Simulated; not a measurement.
# What K2AlGaO4 (built on the sites of a database entry of KAlO2) distorts into, part 2 of 3

Wanted: the energy along a soft mode of K2AlGaO4 (built on the sites of a database entry of KAlO2) and the structure at the end.

DFT LDA, scalar-relativistic, plane waves, PAW.

So far, highest frequency on the path or at a solved wavevector (cm⁻¹): step 2 (phonons on a q mesh) 1026. Also lowest frequency on the path (cm⁻¹): step 2 -210.

The structure was built from a prototype and need not be the compound's stable phase.

## Step 5: Energy along the mode, all amplitudes (two of the runs are shown above)

An imaginary frequency means negative curvature, so the energy should fall and then rise again as anharmonic terms take over.

Numbers from this step:

- depth at the lowest point sampled: 70.69 meV/atom
- largest atomic shift at that point: 0.6 Å

The energy from the parent by largest atomic shift:

```csv
largest atomic shift (Å),energy from the parent (meV/atom)
0.000,0
0.040,-0.691
0.080,-2.74
0.140,-8.19
0.220,-19.1
0.320,-36.4
0.450,-58.4
0.600,-70.7
```

Displacement at unit largest shift by atom:

```csv
atom,x (Å),y (Å),z (Å),size
K1,0.000,0.000,0.000,0.000
K2,0.000,0.000,0.000,0.000
Ga3,0.000,0.000,0.000,0.000
Al4,0.000,0.000,0.000,0.000
O5,0.000,0.408,-0.408,0.577
O6,0.000,0.408,-0.408,0.577
O7,0.816,-0.408,0.408,0.999
O8,-0.816,-0.408,0.408,0.999
```

The lowest of the steps tried is the last one, at 0.6 Å, 70.7 meV/atom below the parent; the bottom of the well need not coincide with a step.

## Step 6: Relaxation from the frozen mode

Starting from the lowest point found, all atoms and the cell are let go, so that strain and other modes of the same symmetry can join in.

input.yaml reads:

```yaml
crystal:
  lattice:
    - [0.0, 4.0317754496, 4.0317754496]
    - [4.0317754496, 0.0, 4.0317754496]
    - [4.0317754496, 4.0317754496, 0.0]
  atoms:
    - { symbol: K, position: [0.0, 0.0, 0.0] }
    - { symbol: K, position: [0.25, 0.25, 0.25] }
    - { symbol: Ga, position: [0.75, 0.75, 0.75] }
    - { symbol: Al, position: [0.5, 0.5, 0.5] }
    - { symbol: O, position: [0.6224526712, 0.5616980539, 0.6832072884] }
    - { symbol: O, position: [0.1326419864, 0.5616980539, 0.6832072884] }
    - { symbol: O, position: [0.5616980539, 0.7439619057, 0.1326419864] }
    - { symbol: O, position: [0.6832072884, 0.1326419864, 0.5009434367] }
kpoints:
  mp_grid: { grid: [4, 4, 4] }
hamiltonian:
  xc: lda
scf:
  occupations: { method: fixed }
output:
  forces: true
  stress: true
  eigenvalues: true
relax:
  adjacent_minimum: "off"
  f_tol: 0.002
  max_steps: 120
  cell: { stress_tol: 0.03 }
```

Started as:

```
$ dft run input.yaml --threads 8 --pin off --max-ram 14336MiB --backend cpu --events-out ev --progress --plain --runs-dir out
```

Numbers of over 12 decimals in the logs are rounded to 6 here.

Log:

```text
[...]
Crystal: 8 atoms, lattice volume = 131.075 Å³
Basis set: ecut = 420 eV, 2637 PW (Γ)
Bands: 37, of which v1, the nominal top of the filled ones, is band 29 counted from 1 (28 counted from 0)
Symmetry: 2 space group operations
[...]
k-points: 24 of 64 (time reversal used)
[...]
SCF iter   1: F=—  HF=-9441.009421 eV  |F-HF|=—  |Δ(HF+E_count)|=         —  Δρ=1.42e-2  dr2=2.54e-1  ethr=1.77e-3  ⟨swp⟩=4.9  Hψ=3458  notcnv=0  defer=125
[...]
SCF iter   8: F=-9440.940295 eV  HF=-9440.940295 eV  |F-HF|=1.20e-8  |Δ(HF+E_count)|=   1.91e-7  Δρ=5.30e-6  dr2=4.76e-8  ethr=1.72e-10  ⟨swp⟩=11.5  Hψ=5013  notcnv=0
SCF 1 converged in 8 iterations: F = -9440.940295 eV  dr2 = 4.76e-8
[...]
relax step   1: F+E_penalty+E_count = -9440.94029525 eV  Δ(F+E_penalty+E_count) = +0.000e0 eV  max|allowed force component| = 7.096e-1 eV/Å  Δτ_max = 0.0000 Å  P = -7.281 GPa  Ω = 131.075 Å³  (8 SCF iters, dr2 threshold 1.00e-7 eV, accepted)
Crystal: 8 atoms, lattice volume = 120.700 Å³
Basis set: ecut = 420 eV, 2359 PW (Γ)
[...]
iter 1 solved again at ethr=1.45e-4 eV; its pass at ethr=3.10e-3 eV (dr2=8.39e-2 eV) is discarded
[...]
SCF iter   7: F=-9441.399364 eV  HF=-9441.399364 eV  |F-HF|=2.36e-8  |Δ(HF+E_count)|=   4.82e-7  Δρ=2.15e-5  dr2=5.37e-7  ethr=1.38e-9  ⟨swp⟩=11.7  Hψ=6282  notcnv=0
SCF 2 converged in 7 iterations: F = -9441.399364 eV  dr2 = 5.37e-7
relax step   2: F+E_penalty+E_count = -9441.39936420 eV  Δ(F+E_penalty+E_count) = -4.591e-1 eV  max|allowed force component| = 6.694e-1 eV/Å  Δτ_max = 0.1120 Å  P = -2.853 GPa  Ω = 120.700 Å³  energy of the carried Pulay correction = +3.500e-2 eV  (7 SCF iters, dr2 threshold 8.00e-7 eV, accepted)
Crystal: 8 atoms, lattice volume = 112.317 Å³
Basis set: ecut = 420 eV, 2177 PW (Γ)
[...]
SCF iter   7: F=-9441.510940 eV  HF=-9441.510940 eV  |F-HF|=1.70e-8  |Δ(HF+E_count)|=   2.13e-6  Δρ=2.47e-5  dr2=6.46e-7  ethr=1.38e-9  ⟨swp⟩=12.4  Hψ=6813  notcnv=0
SCF 3 converged in 7 iterations: F = -9441.510940 eV  dr2 = 6.46e-7
relax step   3: F+E_penalty+E_count = -9441.51093967 eV  Δ(F+E_penalty+E_count) = -1.116e-1 eV  max|allowed force component| = 2.446e-1 eV/Å  Δτ_max = 0.1179 Å  P = +1.851 GPa  Ω = 112.317 Å³  energy of the carried Pulay correction = +6.546e-2 eV  (7 SCF iters, dr2 threshold 8.00e-7 eV, accepted)
[... from here on, the SCF cycles and remarks between the steps are left out ...]
relax step   4: F+E_penalty+E_count = -9441.52147541 eV  Δ(F+E_penalty+E_count) = -1.054e-2 eV  max|allowed force component| = 2.974e-1 eV/Å  Δτ_max = 0.0704 Å  P = +0.949 GPa  Ω = 112.336 Å³  energy of the carried Pulay correction = +6.539e-2 eV  (7 SCF iters, dr2 threshold 8.00e-7 eV, accepted)
relax step   5: F+E_penalty+E_count = -9441.53675168 eV  Δ(F+E_penalty+E_count) = -1.528e-2 eV  max|allowed force component| = 7.987e-2 eV/Å  Δτ_max = 0.1032 Å  P = -0.006 GPa  Ω = 114.135 Å³  energy of the carried Pulay correction = +5.868e-2 eV  (6 SCF iters, dr2 threshold 8.00e-7 eV, accepted)
relax step   6: F+E_penalty+E_count = -9441.54049108 eV  Δ(F+E_penalty+E_count) = -3.739e-3 eV  max|allowed force component| = 9.392e-3 eV/Å  Δτ_max = 0.0424 Å  P = -0.015 GPa  Ω = 114.168 Å³  energy of the carried Pulay correction = +5.855e-2 eV  (6 SCF iters, dr2 threshold 3.99e-7 eV, accepted)
relax step   7: F+E_penalty+E_count = -9441.54062454 eV  Δ(F+E_penalty+E_count) = -1.335e-4 eV  max|allowed force component| = 1.100e-3 eV/Å  Δτ_max = 0.0013 Å  P = +0.008 GPa  Ω = 114.141 Å³  energy of the carried Pulay correction = +5.865e-2 eV  (5 SCF iters, dr2 threshold 1.45e-8 eV, accepted)
relax step   8: F+E_penalty+E_count = -9441.51150572 eV  Δ(F+E_penalty+E_count) = +2.912e-2 eV  max|allowed force component| = 2.426e-3 eV/Å  Δτ_max = 0.0000 Å  P = -0.465 GPa  Ω = 114.141 Å³  stress off target by 5.13e-1 GPa  SCF on the basis re-selected at this cell (its energy is not comparable with the rows above)  (8 SCF iters)
relax step   9: F+E_penalty+E_count = -9441.51524333 eV  Δ(F+E_penalty+E_count) = -3.738e-3 eV  max|allowed force component| = 1.333e-2 eV/Å  Δτ_max = 0.0082 Å  P = +0.020 GPa  Ω = 113.400 Å³  energy of the carried Pulay correction = +2.639e-3 eV  (5 SCF iters, dr2 threshold 6.59e-7 eV, accepted)
relax step  10: F+E_penalty+E_count = -9441.51524835 eV  Δ(F+E_penalty+E_count) = -5.016e-6 eV  max|allowed force component| = 8.770e-4 eV/Å  Δτ_max = 0.0007 Å  P = -0.002 GPa  Ω = 113.401 Å³  energy of the carried Pulay correction = +2.635e-3 eV  (5 SCF iters, dr2 threshold 1.11e-8 eV, accepted)
relax step  11: F+E_penalty+E_count = -9441.51241545 eV  Δ(F+E_penalty+E_count) = +2.833e-3 eV  max|allowed force component| = 1.004e-3 eV/Å  Δτ_max = 0.0000 Å  P = -0.027 GPa  Ω = 113.401 Å³  stress off target by 3.18e-2 GPa  SCF on the basis re-selected at this cell (its energy is not comparable with the rows above)  (6 SCF iters)
relax step  12: F+E_penalty+E_count = -9441.51255765 eV  Δ(F+E_penalty+E_count) = -1.422e-4 eV  max|allowed force component| = 9.668e-5 eV/Å  Δτ_max = 0.0005 Å  P = -0.002 GPa  Ω = 113.362 Å³  energy of the carried Pulay correction = +1.386e-4 eV  (5 SCF iters, dr2 threshold 2.52e-9 eV, accepted)
[...]
SCF iter   1: F=—  HF=-9441.512463 eV  |F-HF|=—  |Δ(HF+E_count)|=         —  Δρ=3.08e-6  dr2=3.04e-9  ethr=1.29e-7  ⟨swp⟩=2.8  Hψ=5375  notcnv=0  defer=144
eigensolver tolerance schedule: the retry pair's looser diagonalisation over-reported the residual by 24490.81 of it (diagonalisation noise at an unbounded share of the residual, at the tolerance the schedule requests for it); recorded, not acted on — ethr = c·dr2/N_el stays at c = 1.0e-1
[...]
SCF iter   2: F=—  HF=-9441.512462 eV  |F-HF|=—  |Δ(HF+E_count)|=   1.48e-6  Δρ=1.35e-6  dr2=8.09e-10  ethr=5.25e-12  ⟨swp⟩=3.0  Hψ=1828  notcnv=0  defer=101
[...]
SCF iter   4: F=-9441.512462 eV  HF=-9441.512462 eV  |F-HF|=1.64e-11  |Δ(HF+E_count)|=  4.00e-11  Δρ=1.47e-7  dr2=2.73e-11  ethr=1.00e-12  ⟨swp⟩=11.1  Hψ=6134  notcnv=0
SCF 13 converged in 4 iterations: F = -9441.512462 eV  dr2 = 2.73e-11
relax step  13: F+E_penalty+E_count = -9441.51246165 eV  Δ(F+E_penalty+E_count) = +9.600e-5 eV  max|allowed force component| = 9.890e-5 eV/Å  Δτ_max = 0.0000 Å  P = -0.002 GPa  Ω = 113.362 Å³  stress off target by 2.87e-3 GPa  SCF on the basis re-selected at this cell (its energy is not comparable with the rows above)  (4 SCF iters)
[...]
SCF converged after 4 iterations
Free energy (F): -9441.512462 eV
[...]
Internal energy: -9441.512462 eV  (E = F + TS)
E sigma→0 (E₀):  -9441.512462 eV
Fermi energy:    5.048387 eV
[...]
--- Forces (eV/Å), atoms counted from 1 ---
  atom   1  K     -0.00000098     0.00001217    -0.00001217
  atom   2  K      0.00002595     0.00000152    -0.00000152
  atom   3  Ga     0.00009577    -0.00000845     0.00000845
  atom   4  Al    -0.00009910     0.00002875    -0.00002875
  atom   5  O      0.00001743     0.00001541     0.00000588
  atom   6  O      0.00001743    -0.00000588    -0.00001541
  atom   7  O     -0.00007941     0.00001552    -0.00001552
  atom   8  O      0.00002129    -0.00005839     0.00005839
  max |Σ_I F_I| component: 1.63e-6 eV/Å
--- Stress (GPa, compression-positive) ---
       -0.002834      -0.000055       0.000055
       -0.000055      -0.002116       0.000576
        0.000055       0.000576      -0.002116
  P = ⅓ Tr σ = -0.0024 GPa (-0.024 kbar)
--- Band table (eV; the first three rows and the last of 24) ---
  k-point 0: bands = [... 25 lower, 4.3875, 4.4163, 4.6626, 5.0484, 8.6198, 12.2989, 12.4184, 12.5744, ... 4 higher]
  k-point 1: bands = [... 25 lower, 4.2161, 4.2965, 4.7078, 5.0086, 9.6082, 12.1425, 12.2040, 12.2800, ... 4 higher]
  k-point 2: bands = [... 25 lower, 3.9997, 4.3641, 4.7266, 4.9963, 10.9729, 11.4124, 12.0479, 12.4885, ... 4 higher]
  k-point 23: bands = [... 25 lower, 3.9735, 4.2263, 4.5105, 4.6761, 11.3003, 11.6007, 12.1795, 12.4029, ... 4 higher]
--- Relaxed structure (10 steps of the walk, 10 accepted, 3 SCFs on fresh bases) ---
  F+E_penalty+E_count = -9441.51246165 eV   max|allowed force component| = 9.890e-5 eV/Å   (the final SCF, on the basis selected at the relaxed cell)
  cell:  # Å, volume = 113.3624 Å³
    - [0.0, 3.949209, 3.949209]
    - [3.823854, 0.096972, 3.852237]
    - [3.822620, 3.851003, 0.098206]
  atoms:
    - { symbol: K, position: [0.00864894, 0.00723449, -0.024532] }
    - { symbol: K, position: [0.238820, 0.277787, 0.244572] }
    - { symbol: Ga, position: [0.746802, 0.753081, 0.753315] }
    - { symbol: Al, position: [0.502272, 0.495858, 0.499599] }
    - { symbol: O, position: [0.625768, 0.524861, 0.716195] }
    - { symbol: O, position: [0.133176, 0.524861, 0.716195] }
    - { symbol: O, position: [0.541846, 0.781372, 0.134936] }
    - { symbol: O, position: [0.702667, 0.134946, 0.459720] }
```

The job ended after 17 s (8 threads of Intel Xeon Platinum 8488C (Sapphire Rapids), shared host; peak memory 0.63 GiB; 1.9 min of CPU time).

Step by step:

```csv
step,energy less that of the first step (eV),largest force component (eV/Å),pressure (GPa),volume (Å³)
1,0.0000,0.7096,-7.28,131.07
2,-0.4591,0.6694,-2.85,120.70
3,-0.5706,0.2446,1.85,112.32
4,-0.5812,0.2974,0.95,112.34
5,-0.5965,0.0799,-0.01,114.13
6,-0.6002,0.0094,-0.01,114.17
7,-0.6003,0.0011,0.01,114.14
8*,-0.5712,0.0024,-0.46,114.14
9,-0.5749,0.0133,0.02,113.40
10,-0.5750,0.0009,0.00,113.40
11*,-0.5721,0.0010,-0.03,113.40
12,-0.5723,0.0001,0.00,113.36
13*,-0.5722,0.0001,0.00,113.36
```

Relaxation steps marked * repeat the geometry before them on a plane-wave basis chosen anew for their cell, so energy and pressure can jump there.

Forces are held to the 2 operations that the run works with; a distortion that breaks them can't arise in this run.

```csv
cell as run,before,after,change
a (Å),5.702,5.585,-2.0 %
b (Å),5.702,5.429,-4.8 %
c (Å),5.702,5.427,-4.8 %
α (°),60.00,58.56,-2.4 %
β (°),60.00,59.03,-1.6 %
γ (°),60.00,59.04,-1.6 %
volume (Å³/atom),16.38,14.17,-13.5 %
```

The atoms that moved most (Å, as changes of fractional coordinates times the final cell):

```csv
atom,dx,dy,dz,length
O8,-0.149,-0.082,0.082,0.188
O5,-0.015,0.137,-0.126,0.186
O6,-0.015,0.126,-0.137,0.186
O7,0.152,-0.066,0.066,0.178
K2,0.086,-0.062,0.062,0.123
K1,-0.066,-0.060,0.060,0.107
Ga3,0.024,0.000,0.000,0.024
Al4,-0.017,0.007,-0.007,0.020
```

This step gave:

| Item | Value |
| --- | --- |
| pressure | -0.002355 GPa |
| gap on the k-mesh | 3.571 eV |
| volume per atom | 14.17 Å³ |

The distorted start has space group Cm; the relaxation ends in Cm.

## Step 7: The new phase in its own primitive cell

The relaxed structure is symmetrised, reduced to its primitive cell and relaxed tightly, as its phonons need.

input.yaml reads:

```yaml
crystal:
  lattice:
    - [4.6534037384, -2.7925122397, 0.0]
    - [4.6534037384, 2.7925122397, 0.0]
    - [-3.0264724644, 0.0, 4.3618763245]
  atoms:
    - { symbol: K, position: [0.9913510602, 0.9913510602, 0.0072344935] }
    - { symbol: K, position: [0.7611796867, 0.7611796867, 0.2777873891] }
    - { symbol: Ga, position: [0.2531979912, 0.2531979912, 0.7530809423] }
    - { symbol: Al, position: [0.4977284452, 0.4977284452, 0.4958580281] }
    - { symbol: O, position: [0.3742315128, 0.8668242164, 0.5248605127] }
    - { symbol: O, position: [0.8668242164, 0.3742315128, 0.5248605127] }
    - { symbol: O, position: [0.4581540006, 0.4581540006, 0.7813718366] }
    - { symbol: O, position: [0.2973330866, 0.2973330866, 0.1349462848] }
kpoints:
  mp_grid: { grid: [4, 4, 6] }
hamiltonian:
  xc: lda
scf:
  occupations: { method: fixed }
output:
  forces: true
  stress: true
  eigenvalues: true
relax:
  adjacent_minimum: "off"
  f_tol: 0.001
  max_steps: 60
  cell: { stress_tol: 0.01 }
```

Log:

```text
[...]
Crystal: 8 atoms, lattice volume = 113.362 Å³
Basis set: ecut = 420 eV, 2205 PW (Γ)
Bands: 37, of which v1, the nominal top of the filled ones, is band 29 counted from 1 (28 counted from 0)
Symmetry: 2 space group operations
[...]
k-points: 34 of 96 (time reversal used)
[...]
- { symbol: K, position: [0.761180, 0.761180, 0.277787] }
    - { symbol: Ga, position: [0.253198, 0.253198, 0.7530809423] }
    - { symbol: Al, position: [0.4977284452, 0.4977284452, 0.495858] }
    - { symbol: O, position: [0.374232, 0.866824, 0.5248605127] }
    - { symbol: O, position: [0.866824, 0.374232, 0.5248605127] }
    - { symbol: O, position: [0.458154, 0.458154, 0.7813718366] }
    - { symbol: O, position: [0.2973330866, 0.2973330866, 0.1349462848] }
[key lines of the parts left out:]
SCF converged after 6 iterations
Free energy (F): -9441.512301 eV
Fermi energy:    5.048361 eV
P = ⅓ Tr σ = -0.0019 GPa (-0.019 kbar)
```

Elapsed: 3.2 s, on 8 threads; peak memory 0.61 GiB.

Little changed from the start: no atom moved by 0.005 Å and no cell edge by 0.1 %.

A gap read on the k-mesh alone can miss the band edges.

This step gave:

* pressure: -0.001949 GPa
* direct gap on mesh: 3.571 eV

The largest force component left is 0.19 meV/Å and the pressure is -0.002 GPa, within the tolerances set. The cell now holds 14.17 Å³/atom.

[end of part 2 of 3]

[Logs are printed without paths, hosts, clocks, repeated set-up lines and the standing remarks that a program may print on its own settings, such as how far it seeks lower states.]

[Hosts, paths, dates, database ids (printed as entryN), source tags and the programs' standing remarks are cut or masked in the printed files.]
